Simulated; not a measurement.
# Y on Au(100): change of the work function, part 2 of 5

Wanted: Δφ(θ) for Y/Au(100), starting from the bridge site.

Plane-wave DFT, PBE, built-in PAW (the session's first sound run).

So far, work function, upper face (eV): step 2 (the clean slab) 5.09.

## (3) The covered slab, coverage 0.25 ML

System of this step: YAu16 (Y/Au(100)). The cell holds 17 atoms: 16 Au and 1 Y. Cell: a = 5.770 Å, b = 5.770 Å, c = 27.417 Å, α = 90.0°, β = 90.0°, γ = 90.0°. Vacuum lies along c.

The clean slab as it ended is repeated in the plane and the adsorbate is set on one face; the cell's size fixes the coverage, and the k-mesh shrinks with it to keep the sampling density about even. Adsorbate and upper layers relax, since the dipole depends on the height.

The input, input.yaml:

```yaml
crystal:
  lattice:
    - [5.7699913344, 0.0, 0.0]
    - [0.0, 5.7699913344, 0.0]
    - [0.0, 0.0, 27.4168839064]
  atoms:
    - { symbol: Au, position: [0.25, 0.25, 0.3282648762] }
    - { symbol: Au, position: [0.0, 0.0, 0.4026715814] }
    - { symbol: Au, position: [0.25, 0.25, 0.4810527301] }
    - { symbol: Au, position: [0.0, 0.0, 0.5585125014] }
    - { symbol: Au, position: [0.25, 0.75, 0.3282648762] }
    - { symbol: Au, position: [0.0, 0.5, 0.4026715814] }
    - { symbol: Au, position: [0.25, 0.75, 0.4810527301] }
    - { symbol: Au, position: [0.0, 0.5, 0.5585125014] }
    - { symbol: Au, position: [0.75, 0.25, 0.3282648762] }
    - { symbol: Au, position: [0.5, 0.0, 0.4026715814] }
    - { symbol: Au, position: [0.75, 0.25, 0.4810527301] }
    - { symbol: Au, position: [0.5, 0.0, 0.5585125014] }
    - { symbol: Au, position: [0.75, 0.75, 0.3282648762] }
    - { symbol: Au, position: [0.5, 0.5, 0.4026715814] }
    - { symbol: Au, position: [0.75, 0.75, 0.4810527301] }
    - { symbol: Au, position: [0.5, 0.5, 0.5585125014] }
    - { symbol: "Y", position: [0.25, 0.0, 0.6717351238] }
kpoints:
  mp_grid: { grid: [5, 5, 1] }
hamiltonian:
  xc: pbe
scf:
  occupations: { method: fermi_dirac, width: 0.1 }
  convergence: { dr2_threshold: 1.0e-08 }
efield:
  axis: 3
  dipole_correction: true
  ramp_position: 0.97
  ramp_width: 0.06
relax:
  f_tol: 0.02
  max_steps: 60
  constraints: [{ sites: [0, 1, 4, 5, 8, 9, 12, 13] }]
output:
  bader: true
  dos: { projected: true, e_range: [-8, 4] }
  write_potential: true
  write_density: true
  volumetric_format: npy
  elf: true
```

On the command line:

```bash
dft run input.yaml --threads 4 --pin off --max-ram 12288MiB --backend cpu --events-out ev --progress --plain --runs-dir out
```

Numbers of over 12 decimals in the logs are rounded to 6 here.

What it wrote:

```text
[...]
Crystal: 17 atoms, lattice volume = 912.785 Å³
Basis set: ecut = 420 eV, 17959 PW (Γ), exchange–correlation on 80×80×384 points (8 copies of the dense FFT grid, shifted against one another)
Bands: 189, of which v1, the nominal top of the filled ones, is band 158 counted from 1 (157 counted from 0)
Symmetry: 4 space group operations
[...]
k-points: 9 of 25
[...]
SCF iter   1: F=—  HF=-214232.656875 eV  |F-HF|=—  |Δ(HF+E_count)|=         —  Δρ=5.35e-3  dr2=5.79e0  ethr=1.77e-3  p=0.353 e·Å  D=6.99e-2 V/Å  ΔV_dip=-1.92 eV  dr2_dipole=1.20e0  V_vac-E_F(+/−)=2.82/4.74 eV  ⟨swp⟩=6.7  Hψ=6665  notcnv=0  defer=66
[...]
SCF iter  12: F=-214232.493407 eV  HF=-214232.493407 eV  |F-HF|=3.58e-9  |Δ(HF+E_count)|=   7.16e-9  Δρ=3.37e-7  dr2=3.17e-9  ethr=3.17e-12  p=0.339 e·Å  D=6.71e-2 V/Å  ΔV_dip=-1.84 eV  dr2_dipole=1.56e-10  V_vac-E_F(+/−)=3.23/5.07 eV  ⟨swp⟩=17.7  Hψ=12521  notcnv=0
SCF 1 converged in 12 iterations: F = -214232.493407 eV  dr2 = 3.17e-9
[...]
relax step   1: F+E_penalty+E_count = -214232.49340729 eV  Δ(F+E_penalty+E_count) = +0.000e0 eV  max|allowed force component| = 2.037e0 eV/Å  Δτ_max = 0.0000 Å  (12 SCF iters, accepted)
[...]
SCF iter  11: F=-214233.003735 eV  HF=-214233.003735 eV  |F-HF|=1.92e-9  |Δ(HF+E_count)|=   4.14e-8  Δρ=3.58e-7  dr2=2.48e-9  ethr=3.17e-12  p=0.353 e·Å  D=7.01e-2 V/Å  ΔV_dip=-1.92 eV  dr2_dipole=6.72e-12  V_vac-E_F(+/−)=3.14/5.06 eV  ⟨swp⟩=15.7  Hψ=11871  notcnv=0
SCF 2 converged in 11 iterations: F = -214233.003735 eV  dr2 = 2.48e-9
relax step   2: F+E_penalty+E_count = -214233.00373452 eV  Δ(F+E_penalty+E_count) = -5.103e-1 eV  max|allowed force component| = 2.255e0 eV/Å  Δτ_max = 0.1918 Å  (11 SCF iters, accepted)
SCF iter   1: F=—  HF=-214233.520651 eV  |F-HF|=—  |Δ(HF+E_count)|=         —  Δρ=2.39e-3  dr2=8.24e-2  ethr=1.77e-4  p=0.353 e·Å  D=7.01e-2 V/Å  ΔV_dip=-1.92 eV  dr2_dipole=2.34e-2  V_vac-E_F(+/−)=3.14/5.06 eV  ⟨swp⟩=4.9  Hψ=3955  notcnv=0  defer=93
[...]
SCF iter  11: F=-214233.508914 eV  HF=-214233.508914 eV  |F-HF|=2.39e-9  |Δ(HF+E_count)|=   3.28e-8  Δρ=3.40e-7  dr2=2.07e-9  ethr=3.17e-12  p=0.376 e·Å  D=7.45e-2 V/Å  ΔV_dip=-2.04 eV  dr2_dipole=2.63e-12  V_vac-E_F(+/−)=3.02/5.06 eV  ⟨swp⟩=15.8  Hψ=12031  notcnv=0
SCF 3 converged in 11 iterations: F = -214233.508914 eV  dr2 = 2.07e-9
relax step   3: F+E_penalty+E_count = -214233.50891414 eV  Δ(F+E_penalty+E_count) = -5.052e-1 eV  max|allowed force component| = 2.202e0 eV/Å  Δτ_max = 0.1948 Å  (11 SCF iters, accepted)
[... from here on, the SCF cycles and remarks between the steps are left out ...]
relax step   4: F+E_penalty+E_count = -214233.96078061 eV  Δ(F+E_penalty+E_count) = -4.519e-1 eV  max|allowed force component| = 1.493e0 eV/Å  Δτ_max = 0.1983 Å  (11 SCF iters, accepted)
relax step   5: F+E_penalty+E_count = -214234.17592036 eV  Δ(F+E_penalty+E_count) = -2.151e-1 eV  max|allowed force component| = 3.697e-1 eV/Å  Δτ_max = 0.1949 Å  (11 SCF iters, accepted)
relax step   6: F+E_penalty+E_count = -214234.35050937 eV  Δ(F+E_penalty+E_count) = -1.746e-1 eV  max|allowed force component| = 1.924e-1 eV/Å  Δτ_max = 0.2000 Å  (12 SCF iters, accepted)
relax step   7: F+E_penalty+E_count = -214234.43952461 eV  Δ(F+E_penalty+E_count) = -8.902e-2 eV  max|allowed force component| = 2.098e-1 eV/Å  Δτ_max = 0.2000 Å  (11 SCF iters, accepted)
relax step   8: F+E_penalty+E_count = -214234.50241385 eV  Δ(F+E_penalty+E_count) = -6.289e-2 eV  max|allowed force component| = 2.139e-1 eV/Å  Δτ_max = 0.1950 Å  (11 SCF iters, accepted)
relax step   9: F+E_penalty+E_count = -214234.55790127 eV  Δ(F+E_penalty+E_count) = -5.549e-2 eV  max|allowed force component| = 2.105e-1 eV/Å  Δτ_max = 0.2000 Å  (10 SCF iters, accepted)
relax step  10: F+E_penalty+E_count = -214234.61630058 eV  Δ(F+E_penalty+E_count) = -5.840e-2 eV  max|allowed force component| = 1.972e-1 eV/Å  Δτ_max = 0.1903 Å  (10 SCF iters, accepted)
relax step  11: F+E_penalty+E_count = -214234.67941827 eV  Δ(F+E_penalty+E_count) = -6.312e-2 eV  max|allowed force component| = 1.353e-1 eV/Å  Δτ_max = 0.1952 Å  (10 SCF iters, accepted)
relax step  12: F+E_penalty+E_count = -214234.72795863 eV  Δ(F+E_penalty+E_count) = -4.854e-2 eV  max|allowed force component| = 8.487e-2 eV/Å  Δτ_max = 0.2000 Å  (10 SCF iters, accepted)
relax step  13: F+E_penalty+E_count = -214234.75609469 eV  Δ(F+E_penalty+E_count) = -2.814e-2 eV  max|allowed force component| = 5.058e-2 eV/Å  Δτ_max = 0.2000 Å  (9 SCF iters, accepted)
relax step  14: F+E_penalty+E_count = -214234.76263333 eV  Δ(F+E_penalty+E_count) = -6.539e-3 eV  max|allowed force component| = 2.562e-2 eV/Å  Δτ_max = 0.1800 Å  (9 SCF iters, accepted)
SCF iter   1: F=—  HF=-214234.763318 eV  |F-HF|=—  |Δ(HF+E_count)|=         —  Δρ=4.62e-4  dr2=1.61e-3  ethr=5.54e-6  p=0.360 e·Å  D=7.13e-2 V/Å  ΔV_dip=-1.96 eV  dr2_dipole=4.26e-5  V_vac-E_F(+/−)=3.13/5.09 eV  ⟨swp⟩=3.0  Hψ=3195  notcnv=0  defer=122
[...]
SCF iter   7: F=-214234.762868 eV  HF=-214234.762868 eV  |F-HF|=4.28e-9  |Δ(HF+E_count)|=   5.60e-8  Δρ=7.49e-7  dr2=8.62e-9  ethr=3.17e-12  p=0.361 e·Å  D=7.17e-2 V/Å  ΔV_dip=-1.96 eV  dr2_dipole=9.88e-10  V_vac-E_F(+/−)=3.13/5.09 eV  ⟨swp⟩=11.6  Hψ=12549  notcnv=0
SCF 15 converged in 7 iterations: F = -214234.762868 eV  dr2 = 8.62e-9
relax step  15: F+E_penalty+E_count = -214234.76286759 eV  Δ(F+E_penalty+E_count) = -2.343e-4 eV  max|allowed force component| = 1.183e-2 eV/Å  Δτ_max = 0.0208 Å  (7 SCF iters, accepted)
NSCF: frozen V_eff on 9 k-points
[...]
SCF converged after 7 iterations
Free energy (F): -214234.762868 eV
[...]
Internal energy: -214234.556984 eV  (E = F + TS)
E sigma→0 (E₀):  -214234.659926 eV
Entropy (-TS):   -0.205883 eV (-12.111 meV/atom)
Fermi energy:    3.720013 eV
Dipole field:    D = 0.071643 V/Å  (p = 0.361394 e·Å, saw-weighted, corrected)
Work function:   Φ+ = 3.1259 eV   Φ− = 5.0901 eV
[...]
--- Forces (eV/Å), atoms counted from 1 ---
  atom   1  Au    -0.00000000     0.02183045    -0.32893856
  atom   2  Au     0.05512559     0.00000000     0.27572012
  atom   3  Au     0.00000000    -0.00042160    -0.00151653
  atom   4  Au    -0.00061617     0.00000000    -0.00339306
  atom   5  Au    -0.00000000    -0.02183045    -0.32893856
  atom   6  Au     0.13126875     0.00000000     0.39397874
  atom   7  Au    -0.00000000     0.00042160    -0.00151653
  atom   8  Au     0.00697452     0.00000000    -0.00176405
  atom   9  Au    -0.00000000     0.01438863    -0.33760989
  atom  10  Au    -0.05512559     0.00000000     0.27572012
  atom  11  Au    -0.00000000     0.00182785    -0.00240231
  atom  12  Au     0.00061617     0.00000000    -0.00339306
  atom  13  Au    -0.00000000    -0.01438863    -0.33760989
  atom  14  Au    -0.13126875     0.00000000     0.39397874
  atom  15  Au     0.00000000    -0.00182785    -0.00240231
  atom  16  Au    -0.00697452     0.00000000    -0.00176405
  atom  17  Y      0.00000000     0.00000000     0.01183449
  max |Σ_I F_I| component: 1.66e-5 eV/Å
--- Band table (eV; the first three rows and the last of 9) ---
  k-point 0: bands = [... 154 lower, 3.6196, 3.6668, 3.6697, 3.8697, 3.9033, 3.9118, 4.2703, 4.5267, ... 27 higher]
  k-point 1: bands = [... 154 lower, 3.2658, 3.8288, 3.9021, 4.0122, 4.2179, 4.3129, 4.6458, 4.8673, ... 27 higher]
  k-point 2: bands = [... 154 lower, 3.1591, 4.0482, 4.1156, 4.2509, 4.5464, 4.5845, 4.8711, 4.9552, ... 27 higher]
  k-point 8: bands = [... 154 lower, 2.0036, 2.4175, 2.5046, 3.0422, 3.1883, 3.8554, 4.2957, 4.9410, ... 27 higher]
--- Relaxed structure (15 steps of the walk, 15 accepted, 0 SCFs on fresh bases) ---
  F+E_penalty+E_count = -214234.76286759 eV   max|allowed force component| = 1.183e-2 eV/Å
  atoms:
    - { symbol: Au, position: [0.25, 0.25, 0.3282648762] }
    - { symbol: Au, position: [0.0, 0.0, 0.402672] }
    - { symbol: Au, position: [0.25, 0.256681, 0.482257] }
    - { symbol: Au, position: [-0.011627, 0.0, 0.555223] }
    - { symbol: Au, position: [0.25, 0.75, 0.3282648762] }
    - { symbol: Au, position: [0.0, 0.5, 0.402672] }
    - { symbol: Au, position: [0.25, 0.743319, 0.482257] }
    - { symbol: Au, position: [0.00233764, 0.5, 0.623532] }
    - { symbol: Au, position: [0.75, 0.25, 0.3282648762] }
    - { symbol: Au, position: [0.5, 0.0, 0.402672] }
    - { symbol: Au, position: [0.75, 0.258023, 0.480176] }
    - { symbol: Au, position: [0.511627, 0.0, 0.555223] }
    - { symbol: Au, position: [0.75, 0.75, 0.3282648762] }
    - { symbol: Au, position: [0.5, 0.5, 0.402672] }
    - { symbol: Au, position: [0.75, 0.741977, 0.480176] }
    - { symbol: Au, position: [0.497662, 0.5, 0.623532] }
    - { symbol: Y, position: [0.25, 0.0, 0.637751] }
--- Bader charges: 17 sites ---
  site symbol  charge [e]  shift [e]
     0     Au     -0.0372     0.0000
     1     Au      0.0498     0.0000
     2     Au     -0.0042     0.0000
     3     Au     -0.3294     0.0000
     4     Au     -0.0373     0.0000
     5     Au      0.0450     0.0000
     6     Au     -0.0042     0.0000
     7     Au     -0.5299     0.0000
     8     Au     -0.0319     0.0000
     9     Au      0.0499     0.0000
    10     Au     -0.0210     0.0000
    11     Au     -0.3294     0.0000
    12     Au     -0.0319     0.0000
    13     Au      0.0450     0.0000
    14     Au     -0.0210     0.0000
    15     Au     -0.5299     0.0000
    16      Y      1.7175     0.0000
  estimated error of the sums over rays = 4.1e-4 e
```

Elapsed: 15 min, on 4 threads of Arm Neoverse V1, shared host; peak memory 4 GiB; 61 min of CPU time.

Step by step:

```csv
step,energy less that of the first step (eV),largest force component (eV/Å)
1,0.0000,2.0367
2,-0.5103,2.2548
3,-1.0155,2.2022
4,-1.4674,1.4934
5,-1.6825,0.3697
6,-1.8571,0.1924
7,-1.9461,0.2098
8,-2.0090,0.2139
9,-2.0645,0.2105
10,-2.1229,0.1972
11,-2.1860,0.1353
12,-2.2346,0.0849
13,-2.2627,0.0506
14,-2.2692,0.0256
15,-2.2695,0.0118
```

The run keeps the 4 symmetry operations that it works with, so distortions that break them were not tested.

The atoms that moved most (Å):

```csv
atom,dx,dy,dz,length
Au8,0.013,0.000,1.783,1.783
Au16,-0.013,0.000,1.783,1.783
Y17,0.000,0.000,-0.932,0.932
Au4,-0.067,0.000,-0.090,0.112
Au12,0.067,0.000,-0.090,0.112
Au15,0.000,-0.046,-0.024,0.052
Au11,0.000,0.046,-0.024,0.052
Au7,0.000,-0.039,0.033,0.051
```

Final coordinates:

```
Au Y
1.0
     5.76999    0.00000    0.00000
     0.00000    5.76999    0.00000
     0.00000    0.00000   27.41688
Au Y
16 1
Direct
  0.25000 0.25000 0.32826
  0.00000 0.00000 0.40267
  0.25000 0.25668 0.48226
  0.98837 0.00000 0.55522
  0.25000 0.75000 0.32826
  0.00000 0.50000 0.40267
  0.25000 0.74332 0.48226
  0.00234 0.50000 0.62353
  0.75000 0.25000 0.32826
  0.50000 0.00000 0.40267
  0.75000 0.25802 0.48018
  0.51163 0.00000 0.55522
  0.75000 0.75000 0.32826
  0.50000 0.50000 0.40267
  0.75000 0.74198 0.48018
  0.49766 0.50000 0.62353
  0.25000 0.00000 0.63775
```

Numbers from this step:

```yaml
energy_at_zero_smearing: -214234.6599 eV
work_function_upper_face: 3.126 eV
work_function_lower_face: 5.090 eV
dipole_along_the_normal: 0.3614 e·Å
step_between_the_vacuum_levels: -1.964 eV
```

Running mean over 2.04 Å of the planar mean; the ramp of the sawtooth is left out. Table of electron's electrostatic potential energy less the Fermi level by z:

```csv
z (Å),electron's electrostatic potential energy less the Fermi level (eV)
3.5,5.09
4.0,5.09
4.5,5.09
5.0,5.09
5.5,5.08
6.0,5.05
6.5,4.93
7.0,4.44
7.5,2.28
8.0,-1.97
8.5,-6.08
9.0,-7.97
9.5,-8.38
10.0,-8.52
10.5,-8.59
11.0,-8.56
11.5,-8.08
12.0,-7.62
12.5,-7.72
13.0,-8.19
13.5,-7.88
14.0,-6.23
14.5,-3.97
15.0,-2.48
15.5,-2.57
16.0,-3.60
16.5,-4.93
17.0,-5.80
17.5,-5.61
18.0,-3.55
18.5,-0.420
19.0,1.91
19.5,2.77
20.0,3.01
20.5,3.09
21.0,3.11
21.5,3.12
22.0,3.12
22.5,3.13
23.0,3.13
23.5,3.13
24.0,3.13
```

The density of states has structure finer than the step of the table below, so its rows give means over 0.5 eV, whole bins alone (the curve runs from -8 to 1.98 eV). Peaks (eV: height): -4.93: 65.9, -4.78: 61.2, -4.03: 101, -3.94: 70.3, -3.34: 66.3, -2.95: 67.3, -2.53: 67.5.

Density of states against energy, zero at the Fermi level; means over each step:

```csv
energy (eV),density of states (states/eV a cell)
-7.5,0.897
-7.0,3.94
-6.5,10.6
-6.0,23.6
-5.5,20.7
-5.0,33.5
-4.5,30.8
-4.0,42.8
-3.5,39.8
-3.0,44.0
-2.5,46.8
-2.0,35.5
-1.5,9.66
-1.0,4.68
-0.5,4.82
0.0,6.82
0.5,6.93
1.0,6.33
1.5,8.00
```

Projected DOS per atom over height of the atomic layer and energy from the Fermi level. Layers: Au4 Au4 Au4 Au2 YAu2 from below.

Ten even steps from '_' (0.00 states/eV) to '@' (4.43 states/eV), each cell a mean:
```
________--
________--
________..
________..
________..
__________
__________
......____
====--..::
**++==--**
##==**==@@
**::++++##
++--==**++
++++++@@::
--==++**..
--====**..
::==--::__
::**--::__
..::::..__
__________
__________
__________
```
Columns: height of the atomic layer (Å) from 9 to 17.2; rows upwards: energy from the Fermi level (eV) from -7.96 to 1.95.

Electrostatic potential energy in the ca plane at fractional y = 0.000, with atoms of Au and Y within 0.2 Å of it. With pseudopotentials it is smooth inside the atoms' cores, unlike the true potential.

Ten even steps from '0' (-47 eV) to '9' (8 eV), each cell a mean:
```
99830003899998500016999999999999999999999999
99863137999999731148999999999999999999999999
99998789999999986789999999999999999999999999
99999999999999998899999999999999999999999999
99987789999999976689999999999999999999999999
99863136999999731148999999999999999999999999
99830003899998500016999999999999999999999999
99720003899998500016888888999999999999999999
99841015899999730137875568899999999999999999
99985468999999976678730026899999999999999999
99998899999999999998500004789999999999999999
99998899999999999998500004789999999999999999
99985468999999976678730026899999999999999999
99841015899999730037875568899999999999999999
99720003899998500006888888999999999999999999
```
Columns run along c (16.0 Å, from fractional 0.34 to 0.92 of the cell; values clipped at the 3rd and 97th percentile), rows up along a (5.8 Å). Atoms in or near the plane, at fractional coordinates: Au at (0.40, 0.00), Au at (0.56, 0.99), Au at (0.40, 0.50), Au at (0.56, 0.51), Y at (0.64, 0.25).

ELF in the ca plane at fractional y = 0.000, with atoms of Au and Y within 0.2 Å of it. It is the smooth field of the valence electrons, not physical close to the nuclei.

Ten even steps from '0' (0.00) to '9' (0.84), each cell a mean:
```
12357775311112468764431000000000000000000000
22245653211112356653332100000000000000000000
22223332222222233333221000000000000000000000
22222222222222223332211000000000000000000000
22223332222222233433221000000000000000000000
22245654211112356653332100000000000000000000
12357775311112468764431000000000000000000000
12357875311112468865421100000000000000000000
12346664211112356654335653100000000000000000
22234443211222234443379997200000000000000000
22222222222222222332598799300000000000000000
22222222222222222332598799300000000000000000
22234443211222234443379997200000000000000000
12346764211112356654335653100000000000000000
12357875311112468865421000000000000000000000
```
Columns run along c (16.0 Å, from fractional 0.34 to 0.92 of the cell), rows up along a (5.8 Å). Atoms in or near the plane, at fractional coordinates: Au at (0.40, 0.00), Au at (0.56, 0.99), Au at (0.40, 0.50), Au at (0.56, 0.51), Y at (0.64, 0.25).

Valence density in the ca plane at fractional y = 0.000, with atoms of Au and Y within 0.2 Å of it. It is the smooth field of the valence electrons, not physical close to the nuclei.

Ten steps, logarithmic in the rise over the least value, from '0' (0 e/Å³) to '9' (14 e/Å³), each cell a mean:
```
11368986311112589974210000000000000000000000
11246764211112367753100000000000000000000000
21223332111211234431100000000000000000000000
22112221112221122221000000000000000000000000
21223432111211234432100000000000000000000000
11246764211112367763100000000000000000000000
11368986311112589974210000000000000000000000
11379996311112589974211100000000000000000000
11358875211112468863233331000000000000000000
11235553211111235532356653100000000000000000
22122222112221122222467764100000000000000000
22122222112221122222467764100000000000000000
11235553211111234432356653100000000000000000
11358875211112468863223321000000000000000000
11379996311112589984211100000000000000000000
```
Columns run along c (16.0 Å, from fractional 0.34 to 0.92 of the cell), rows up along a (5.8 Å). Atoms in or near the plane, at fractional coordinates: Au at (0.40, 0.00), Au at (0.56, 0.99), Au at (0.40, 0.50), Au at (0.56, 0.51), Y at (0.64, 0.25).

The relaxation took 15 steps and lowered the energy by 2.3 eV; the largest force on the free atoms ends at 0.012 eV/Å.

By hand: a sheet of dipoles makes a step −p/(ε₀A) in the electron's potential. With e/ε₀ = 180.95 V·Å, p = 0.3614 e·Å and A = 33.29 Å², that is −180.95 × (0.3614) / 33.29 = -1.964 eV, and the two vacuum levels of the run differ by -1.964 eV.

The covered face has 3.13 eV, -1.96 eV against the clean one; the bare back face has moved by +0.04 eV, a measure of how thin the slab is.

(Continued in part 3 of 5.)

[Logs are printed without paths, hosts, clocks, repeated set-up lines and the standing remarks that a program may print on its own settings, such as how far it seeks lower states.]

[Hosts, paths, dates, database ids (printed as entryN), source tags and the programs' standing remarks are cut or masked in the printed files.]

[Maps of the electrostatic potential energy from the program leave out the sawtooth potential of an applied field or a dipole correction, so their vacuum need not be flat; planar profiles and work functions include it.]

[The density of states shown here was stored with 400 of the rows of the run's finer table, so its peaks can read low, often by over a quarter, or be missed, and its means over a window can be off by a tenth or more.]
